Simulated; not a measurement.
# Cu-Rh-Cu stack of (111) layers: electron–phonon coupling and resistivity, part 2 of 4

How good a conductor is Cu-Rh-Cu stack of (111) layers when only phonons scatter, and how much computing does the answer need?

DFT LDA, scalar-relativistic, plane waves, PAW; PAW set soft_1.

So far: Set-up; Rough relaxation; Relaxation.

## 4. Tight relaxation

No force is left; the cell is relaxed once more with another smearing and tight thresholds.

Contents of input.yaml:

```yaml
crystal:
  lattice:
    - [2.5364697564, -2.725e-06, 0.0]
    - [-1.2682325182, 2.1966486075, 0.0]
    - [0.0, 0.0, 32.5757230251]
  atoms:
    - { symbol: Cu, position: [0.0, 0.0, 0.1708003541] }
    - { symbol: Rh, position: [0.3333333333, 0.6666666667, 0.2361860086] }
    - { symbol: Cu, position: [0.6666666667, 0.3333333333, 0.3015716631] }
  periodic: [true, true, false]
kpoints:
  mp_grid: { grid: [12, 12, 1] }
hamiltonian:
  xc: lda
  pseudopotentials: { kind: paw, paw: { folder: soft_1 }, xc_functional: pbe }
scf:
  occupations: { method: methfessel_paxton, width: 0.2 }
output:
  forces: true
  stress: true
  eigenvalues: true
relax:
  adjacent_minimum: "off"
  f_tol: 0.001
  max_steps: 60
  cell: { stress_2d_tol: 0.002 }
```

Started as:

```console
dft run input.yaml --threads 4 --pin off --max-ram 12288MiB --backend cpu --events-out ev --progress --plain --runs-dir out
```

Numbers of over 12 decimals in the logs are rounded to 6 here.

Log:

```text
[the first part of the log is left out]
  E_paw        = -6977.055745  (= ΣΔE_a)
  E_vpaw       = -1787.539777  (= ΣTr[D̂ρ^β])
  E_aug_tail   = 0.001774  (compensation charges beyond the density's cutoff)
  E_ewald      = 140760.036847
  E_core_change = 1.521804  (= ΣΔE_core)
  E_smearing   = 0.012253  (= −TS)
  E_closure    = -0.000000  (closes the sum)
  Σ components = -19388.484342   (vs F -19388.484342, Δ=0.00e0)
--- Forces (eV/Å), atoms counted from 1 ---
  atom   1  Cu    -0.00000000    -0.00000000    -0.00001633
[...]
0.000000       0.000404       0.000000
       -0.000000       0.000000       0.000000
  P = ½ c Tr σ = 0.0004 N/m
--- Band table (eV; the first three rows and the last of 19) ---
[...]
--- Relaxed structure (5 steps of the walk, 5 accepted, 1 SCFs on fresh bases) ---
[...]
cell:  # Å, volume = 181.1592 Å³
    - [2.534066, -2.7224640029565626e-6, 0]
    - [-1.267031, 2.194567, 0]
    - [0, 0, 32.5757230251]
  atoms:
    - { symbol: Cu, position: [0, 0, 0.170654] }
    - { symbol: Rh, position: [0.333333, 0.666667, 0.236186] }
    - { symbol: Cu, position: [0.666667, 0.333333, 0.301718] }
```

The job ended after 16 s (4 threads of Arm Neoverse V1, shared host; peak memory 0.53 GiB; 57 s of CPU time).

Little changed from the start: no atom moved by 0.005 Å and no cell edge by 0.1 %.

## 5. Lattice stability: q 2×2×1, k 8×8×1

Couplings are defined for a stable lattice alone, so phonons come first.

Contents of input.yaml:

```yaml
crystal:
  lattice:
    - [2.5340658457, -2.7225e-06, 0.0]
    - [-1.2670305651, 2.1945667585, 0.0]
    - [0.0, 0.0, 32.5757230251]
  atoms:
    - { symbol: Cu, position: [0.0, 0.0, 0.1706540077] }
    - { symbol: Rh, position: [0.3333333333, 0.6666666667, 0.2361860086] }
    - { symbol: Cu, position: [0.6666666667, 0.3333333333, 0.3017180095] }
  periodic: [true, true, false]
kpoints:
  mp_grid: { grid: [8, 8, 1] }
hamiltonian:
  xc: lda
  pseudopotentials: { kind: paw, paw: { folder: soft_1 }, xc_functional: pbe }
scf:
  occupations: { method: methfessel_paxton, width: 0.2 }
output:
  eigenvalues: true
phonons:
  method: dfpt
  qmesh: [2, 2, 1]
  temperatures: { t_max: 1000, t_step: 50 }
  qpath:
    path:
      - [0.0, 0.0, 0.0]
      - [0.5, 0.0, 0.0]
      - [0.33333333, 0.33333333, 0.0]
      - [0.0, 0.0, 0.0]
    npoints: 10
```

Log:

```text
Warning: crystal.symmetry: narrowed to the stabiliser of the run's FFT grids — unitary ops 12 → 6. A phonons.method: dfpt run fills in the rows of the dynamical matrix that it does not solve by its symmetry operations, which is exact only for operations that map its FFT grids onto themselves: filled in by any other, the frequencies could depend on the order in which like atoms are typed, or, by more than the grids' own error, on where the crystal sits among the grids' points. Excluded: 6 operations. The run can therefore solve more perturbations, solve them on more k-points, or both, and cost more. [rest of the remark cut]
[...]
Crystal: 3 atoms, lattice volume = 181.159 Å³
Basis set: ecut = 420 eV, 3571 PW (Γ), exchange–correlation on 36×36×450 points (8 copies of the dense FFT grid, shifted against one another)
Bands: 33, of which v1, the nominal top of the filled ones, is band 28 counted from 1 (27 counted from 0)
Symmetry: 12 space group operations
k-points: 10 of 64 (irreducible under 6 space group operations, time reversal used)
[...]
SCF iter   1: F=—  HF=-19391.708164 eV  |F-HF|=—  |Δ(HF+E_count)|=         —  Δρ=1.52e-1  dr2=3.52e1  ethr=3.10e-3  ⟨swp⟩=14.6  Hψ=2527  notcnv=0
[...]
SCF iter  17: F=-19388.446665 eV  HF=-19388.446665 eV  |F-HF|=2.29e-10  |Δ(HF+E_count)|=  6.55e-11  S|Δr|=    0.00e0  Δρ=4.91e-8  dr2=5.43e-12  ethr=1.00e-12  ⟨swp⟩=8.9  Hψ=2139  notcnv=0
SCF 1 converged in 17 iterations: F = -19388.446665 eV  dr2 = 5.43e-12
[...]
phonons: the bands overlap, so this run is a metal and interpolates without the dipole-dipole term. If the crystal is really an insulator or semiconductor, its LO-TO splitting is missing
NSCF: frozen V_eff on 10 k-points
WARN: eigensolver did not converge (k=9): 1 band(s) unlocked after 2 eigensolves, warm-restarted (20 sweeps on the last) at ethr=2.90e-12 eV (storage-precision floor; scheduled 1.00e-12 eV) (lowest unlocked band 32, counted from 0; max residual 1.14e-5 eV among the unlocked bands, 1.14e-5 eV over every band; other slots of this pass that fall short are told together in one closing line; warning suppressed until the next SCF loop or pass starts)
[...]
DFPT response loops at q = (0, 0, 0) (fractional): preconditioner auto → none (partly filled bands, converged f_vac=0.758); β = 0.50; Broyden in place of MSR1
[...]
SCF converged after 17 iterations
Stability not checked: this state was not tested for a lower state beside it, because cold or Methfessel-Paxton smearing, or corrected tetrahedra, fill the levels in a way that the test cannot read (fill_not_monotonic; see scf.lower_state_search)
Free energy (F): -19388.446665 eV
[...]
Internal energy: -19388.432982 eV  (E = F + TS)
E sigma→0 (E₀):  -19388.443245 eV
Entropy (-TS):   -0.013683 eV (-4.561 meV/atom)
Fermi energy:    -5.568926 eV
[...]
--- Band table (eV; the first three rows and the last of 10) ---
  k-point 0: bands = [... 24 lower, -7.0639, -6.9907, -6.9907, -6.4678, -5.2490, -5.2490, -5.1024, -0.4185, ... 1 higher]
  k-point 1: bands = [... 24 lower, -7.2977, -7.1544, -6.9314, -6.1569, -5.6334, -5.3318, -3.4667, 0.0278, ... 1 higher]
  k-point 2: bands = [... 24 lower, -7.2485, -7.2149, -6.2271, -6.1806, -5.5192, -4.2137, -1.4014, 1.3395, ... 1 higher]
  k-point 9: bands = [... 24 lower, -6.6525, -6.5075, -5.6519, -1.4075, -0.6610, -0.2661, 0.9784, 2.9584, ... 1 higher]
--- Phonons (Γ-DFPT): 6 representative perturbations + reference (Σ response iterations 45) ---
  ASR residual: 1.378e-4 → 0.000e0 eV/Å²; symmetrization residual: 3.240e-5 eV/Å²
  The last average, over the group as it would stand without the narrowing to the FFT grids, took up to 5.920e-6 eV/Å² of the zone centre's force constants
  ASR residual per site (eV/Å²): 1.20e-5 1.38e-4 1.79e-5
  Γ frequencies (cm⁻¹): 0.00 0.00 0.00 70.77 70.77 99.14 99.14 156.22 217.95
--- Phonons (arbitrary-q DFPT): 2 irreducible q on the 2×2×1 mesh ---
  q = [0.0000, 0.0000, 0.0000] (star 1, of the zone-centre solve; hermiticity 3.26e-6, symmetrization 1.63e-6, taken by the last average 5.96e-7): -0.00 0.00 0.00 70.77 70.77 99.14 99.14 156.22 217.95
  q = [0.0000, -0.5000, 0.0000] (star 3, 9 solved perturbations in 267 linear systems a pass and spin channel, the states on 34 of 64 k-point pairs; hermiticity 5.67e-7, symmetrization 2.19e-7, taken by the last average 2.40e-7): 53.46 117.71 128.36 134.99 160.84 176.03 203.93 205.09 281.21
  sum rule: each row above includes the acoustic sum rule's correction from the zone centre's row sums; it moved no ω² by more than (0.60 cm⁻¹)²
  mesh force constants: q→R imaginary residual 1.51e-17; ASR residual 1.378e-4 → 0.000e0 eV/Å²; symmetrization residual 1.066e-14 eV/Å²
  interpolated dispersion: 31 rows × 9 modes
  density of states and harmonic sums: on the 28×28×1 q-mesh, interpolated from the force constants of a 2×2×1 supercell (no non-analytic term)
  largest difference from the sums on the solved wave vectors: F 1.43e-1 eV, S 2.03e-4 and C_V 6.03e-5 eV/K
  zero-point energy: 0.082331 eV/cell   skipped modes (ω ≤ 0): 8, of them read as no rigid motion or as one in doubt: 5 (4.592e-2 modes/cell left out, lowest -9.88 cm⁻¹)   left out of the sums: 5.53e-3 of the cell's modes: C_V's classical limit lies that fraction below 3 k_B per atom; for a crystal, a wire or a layer, F and S can be off by more, and a phonons.interpolated_qmesh denser along its periods is the remedy for the sampling
```

Elapsed: 1.9 min, on 4 threads; peak memory 0.9 GiB; 7.2 min of CPU time.

Reading the cycles: dr2 is the Hartree energy of the density residual (eV), the measure of convergence; HF is the Harris–Foulkes estimate of the energy, which meets the free energy F at convergence.

Numbers from this step:

| Property | Result |
| --- | --- |
| zero point energy | 0.08233 eV/cell |
| share of imaginary modes in the plain interpolation between solved wavevectors | 0.0045 |
| highest frequency, solved or plainly interpolated | 281.2 cm⁻¹ |

Solved on the 2×2×1 mesh alone; all other wavevectors are interpolated. Phonon branches along the path, in cm⁻¹:

```tsv
point	branch 1	branch 2	branch 3	branch 4	branch 5	branch 6	branch 7	branch 8	branch 9
Γ	0	0	0	71	71	99	99	156	218
halfway	38	85	106	120	143	150	154	196	218
M	54	118	128	135	161	176	204	205	281
halfway	48	128	135	153	154	195	199	211	273
K	43	133	133	176	176	182	189	250	250
halfway	38	111	113	128	136	162	176	191	228
Γ	0	0	0	71	71	99	99	156	218
```

The phonon branches as a text plot (rows in cm⁻¹):

```
    275 |               *************
    263 |                            ***   *******
    251 |             **                ***       **
    239 |           **                ***  **
    227 |                            *       **     **
    215 |*******  **               **          ***         ******
    202 |       **      *************                 *****
    190 |       **********      **********************
    178 |     **          ******        ***       ****   **
    166 |   **      **********       ***   ****     **     **
    154 |***      ****        *******        *****    ***    ****
    142 |       ****          ****  **     **************
    130 |     ****  **********************************   **
    118 |   ****  **************                  *******  **
    106 | **********  **                            **   **  ***
     93 |*  ******  **                                ***  **   *
     81 | ******  **                                     *******
     69 |*****  **                                       ********
     57 |     **        ********
     45 |           ****        ********************       **
     33 | ****  ****                                *****    ***
     21 | **  **                                         **  ***
      9 |
     -3 |*****                                             ******
         Γ                   M           K                      Γ
```

Lowest modes at the softest wavevector of the mesh. Modes at q = (0.500, 0.500, 0.000), with each element's share of the kinetic energy:

```tsv
mode	frequency (cm⁻¹)	Cu %	Rh %
1	53.5	21	79
2	117.7	80	20
3	128.4	77	23
4	135.0	100	0
5	160.8	100	0
6	176.0	20	80
```

Displacements in mode 1 (53.5 cm⁻¹), the largest set to 1, in the home cell:
```
Cu1  0.23 -0.13 -0.39
Rh2  0.11 -0.06 -1.00
Cu3 -0.23  0.13  0.39
```

Displacements in mode 6 (176.0 cm⁻¹), the largest set to 1, in the home cell:
```
Cu1  0.26  0.45  0.00
Rh2 -0.58 -1.00  0.00
Cu3 -0.26 -0.45  0.00
```

Among the solved wavevectors the lowest mode, translations apart, is 53.5 cm⁻¹, so these are real on this k mesh.

## 6. Resistivity: q 2×2×1, k 8×8×1, scattering 12×12×1

The cheapest meshes give a first estimate and the cost of a run.

input.yaml: that of step 5 with these lines changed.

```diff
@@ -30 +30,6 @@
     npoints: 10
+  electrical_resistivity:
+    mesh: [12, 12, 1]
+    temperatures: [20.0, 50.0, 77.0, 100.0, 150.0, 200.0, 300.0, 400.0, 600.0, 800.0]
+  superconductivity: { mesh: [12, 12, 1], eliashberg_equations: false }
+  electron_occupations: "off"
```

Log:

```text
[the first part of the log is left out]
  E_nonlocal   = 2097.107181
  E_hartree    = 152960.797021
  E_xc         = -337.673852
  E_vxc        = -430.438367  (∫ρ·V_xc dr)
  E_paw        = -6976.356418  (= ΣΔE_a)
  E_vpaw       = -1786.305876  (= ΣTr[D̂ρ^β])
  E_aug_tail   = 0.001775  (compensation charges beyond the density's cutoff)
  E_ewald      = 140760.036856
  E_core_change = 1.521804  (= ΣΔE_core)
  E_smearing   = -0.013683  (= −TS)
  E_closure    = 0.000000  (closes the sum)
  Σ components = -19388.446665   (vs F -19388.446665, Δ=0.00e0)
--- Band table (eV; the first three rows and the last of 10) ---
  k-point 0: bands = ["-116.7162", "-116.7161", "-83.9188", "-74.5075", "-74.5075", "-74.5075", "-74.5075", "-74.4937", "-74.4931", "-51.7358", "-51.3936", "-51.3936", "-13.5538", "-11.9234", "-11.3931", "-8.4580", "-8.3880", "-8.3880", "-8.1659", "-7.9750", "-7.9750", "-7.9121", "-7.9121", "-7.0639", "-7.0639", "-6.9907", "-6.9907", "-6.4678", "-5.2490", "-5.2490", "-5.1024", "-0.4185", "-0.1813"]
  k-point 1: bands = ["-116.7145", "-116.7145", "-83.8955", "-74.5211", "-74.5210", "-74.5109", "-74.5109", "-74.4921", "-74.4915", "-51.7135", "-51.5474", "-51.4294", "-12.9930", "-11.5145", "-10.8957", "-8.8252", "-8.4412", "-8.3592", "-8.0153", "-7.9596", "-7.9458", "-7.8118", "-7.7329", "-7.5225", "-7.2977", "-7.1544", "-6.9314", "-6.1569", "-5.6334", "-5.3318", "-3.4667", "0.0278", "0.3413"]
  k-point 2: bands = ["-116.7106", "-116.7105", "-83.8388", "-74.5539", "-74.5539", "-74.5192", "-74.5192", "-74.4880", "-74.4877", "-51.9112", "-51.6593", "-51.5151", "-11.6888", "-10.7628", "-10.4063", "-8.9800", "-8.7668", "-8.3651", "-8.0934", "-7.9473", "-7.8534", "-7.5843", "-7.3109", "-7.2764", "-7.2485", "-7.2149", "-6.2271", "-6.1806", "-5.5192", "-4.2137", "-1.4014", "1.3395", "1.8706"]
  k-point 9: bands = ["-116.7038", "-116.7038", "-83.7409", "-74.5840", "-74.5839", "-74.5594", "-74.5593", "-74.4811", "-74.4811", "-52.2288", "-51.9574", "-51.5659", "-10.3071", "-9.8981", "-9.3721", "-9.2994", "-8.7137", "-8.4603", "-8.1232", "-7.9399", "-7.8698", "-7.8103", "-7.4160", "-6.7108", "-6.6525", "-6.5075", "-5.6519", "-1.4075", "-0.6610", "-0.2661", "0.9784", "2.9584", "3.1290"]
--- Phonons (Γ-DFPT): 6 representative perturbations + reference (Σ response iterations 43) ---
  ASR residual: 1.076e-4 → 0.000e0 eV/Å²; symmetrization residual: 2.813e-7 eV/Å²
  The last average, over the group as it would stand without the narrowing to the FFT grids, took up to 3.908e-8 eV/Å² of the zone centre's force constants
  ASR residual per site (eV/Å²): 1.31e-5 1.08e-4 1.30e-5
  Γ frequencies (cm⁻¹): 0.00 0.00 0.00 70.77 70.77 99.14 99.14 156.22 217.95
--- Phonons (arbitrary-q DFPT): 2 irreducible q on the 2×2×1 mesh ---
  q = [0.0000, 0.0000, 0.0000] (star 1, of the zone-centre solve; hermiticity 5.66e-8, symmetrization 1.17e-8, taken by the last average 3.93e-9): -0.00 -0.00 0.00 70.77 70.77 99.14 99.14 156.22 217.95
  q = [0.0000, -0.5000, 0.0000] (star 3, 9 solved perturbations in 267 linear systems a pass and spin channel, the states on 34 of 64 k-point pairs; hermiticity 2.90e-8, symmetrization 4.37e-9, taken by the last average 3.20e-9): 53.46 117.71 128.36 134.99 160.84 176.03 203.93 205.09 281.21
  sum rule: each row above includes the acoustic sum rule's correction from the zone centre's row sums; it moved no ω² by more than (0.53 cm⁻¹)²
  mesh force constants: q→R imaginary residual 1.51e-17; ASR residual 1.076e-4 → 0.000e0 eV/Å²; symmetrization residual 1.066e-14 eV/Å²
  interpolated dispersion: 31 rows × 9 modes
  density of states and harmonic sums: on the 28×28×1 q-mesh, interpolated from the force constants of a 2×2×1 supercell (no non-analytic term)
  largest difference from the sums on the solved wave vectors: F 1.43e-1 eV, S 2.03e-4 and C_V 6.03e-5 eV/K
  zero-point energy: 0.082331 eV/cell   skipped modes (ω ≤ 0): 8, of them read as no rigid motion or as one in doubt: 5 (4.592e-2 modes/cell left out, lowest -9.88 cm⁻¹)   left out of the sums: 5.53e-3 of the cell's modes: C_V's classical limit lies that fraction below 3 k_B per atom; for a crystal, a wire or a layer, F and S can be off by more, and a phonons.interpolated_qmesh denser along its periods is the remedy for the sampling
Error: electrical resistivity: the mode of lowest frequency at the wavevector [0.0000, 0.0833, 0.0000] is imaginary, -9.37 cm⁻¹ (written negative): every mode at the wavevectors of the force constants' own supercell is real, and this one is interpolated between them; take force constants of more repeats (phonons.supercell, under dfpt phonons.qmesh), or, with a block electrical_resistivity or superconductivity, name a file of force constants under which the crystal is stable (phonons.electron_phonon_force_constants)
The harmonic force constants that this run solved are whole in <dir>
```

Run time: 1.9 min. Hardware: 4 threads; peak memory 0.9 GiB.

The run ended with an error.

The program's message: “electrical resistivity: the mode of lowest frequency at the wavevector [0.0000, 0.0833, 0.0000] is imaginary, -9.37 cm⁻¹ (written negative): every mode at the wavevectors of the force constants' own s …”

The run stops because a mode is imaginary on the scattering mesh, where no scattering rate is defined; denser k meshes, other smearings and, between solved wavevectors, finer q meshes show whether the instability is real.

[end of part 2 of 4]

[Logs are printed without paths, hosts, clocks, repeated set-up lines and the standing remarks that a program may print on its own settings, such as how far it seeks lower states.]

[Hosts, paths, dates, database ids (printed as entryN), source tags and the programs' standing remarks are cut or masked in the printed files.]
